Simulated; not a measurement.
# Li2SbCN (built on the sites of a database entry of Li2CN2), mode at Γ of 229.4i cm⁻¹, pattern of space group no. 8: energy from the parent against largest atomic shift, fitted and tested on a withheld row

System: Li2SbCN (built on the sites of a database entry of Li2CN2), mode at Γ of 229.4i cm⁻¹, pattern of space group no. 8, 2 Li, 1 C, 1 Sb and 1 N in the cell. Cell as run: a = 6.071, b = 6.071, c = 6.071 Å, angles 130.9, 130.9, 71.9°, 5 atoms. From the study “Li2SbCN (built on the sites of a database entry of Li2CN2): a soft mode frozen in”.

Method: DFT PBEsol, scalar-relativistic, plane waves, norm-conserving pseudopotentials. Settings shared by all rows: cutoff 1142.88 eV. Each path keeps the symmetry of its pattern, so a lower phase may lie along a pattern not tried. Spin-orbit coupling is left out, which can matter for the heavy elements here. The starting cell was built on a prototype and not taken from a measurement, so the phase need not exist.

Computed values, one withheld:

```
largest atomic shift (Å)  energy from the parent (meV/atom)
                       0                               0.00
                    0.04                              -0.55
                    0.08                              -2.19
                    0.14                              -6.57
                    0.22                             -15.42
                    0.32                                  ?
                    0.45                             -44.90
                     0.6                             -38.25
```

**Question.** Fit the rows given and predict the energy from the parent at largest atomic shift = 0.32 Å.

**Law.** Measured from the parent, where it is zero, the energy is expanded in even powers of the amplitude, as for a mode whose two signs are alike. In symbols, E = c2 u² + c4 u⁴ + c6 u⁶, with energy from the parent in meV/atom.

**Fit.** Least squares on 6 rows gives c2 = -345.793, c4 = 544.876 and c6 = 334.782.

```
largest atomic shift (Å)  computed      fit  computed − fit
                    0.04     -0.55   -0.552           0.002
                    0.08     -2.19   -2.191           0.001
                    0.14     -6.57   -6.566          -0.004
                    0.22    -15.42  -15.422           0.002
                    0.45    -44.90  -44.900           0.000
                     0.6    -38.25  -38.250           0.000
```

The quadratic term is negative, so the parent is unstable along this mode; the fit's minimum lies at u = 0.507 Å, 47.2 meV/atom down.

**Prediction.** At largest atomic shift = 0.32 Å the law predicts -29.336 meV/atom. The computed value is -29.33 meV/atom, within one unit of its last digit of the prediction. The row lies between fitted rows, so this is an interpolation. The miss is of the size of the rounding of the printed values.

Wall times in the study that this comes from, which may hold more runs than are used here (PBEsol, Li2SbCN, 5 atoms, cutoff 1142.9 eV), all on 4 threads of Arm Neoverse V1, shared host:

| run | k-mesh | runs | wall time |
| --- | --- | --- | --- |
| SCF | 6×6×6 | 1 | 5.3 s |
| cell relaxation | 8×8×8 | 3 | 2.5 to 3.5 min each |
| DFPT phonons and Raman tensors | 8×8×8 | 1 | 26 min |
| SCF | 8×8×8 | 8 | 16 to 46 s each |

[Logs are printed without paths, hosts, clocks, repeated set-up lines and the standing remarks that a program may print on its own settings, such as how far it seeks lower states.]

[Hosts, paths, dates, database ids (printed as entryN), source tags and the programs' standing remarks are cut or masked in the printed files.]
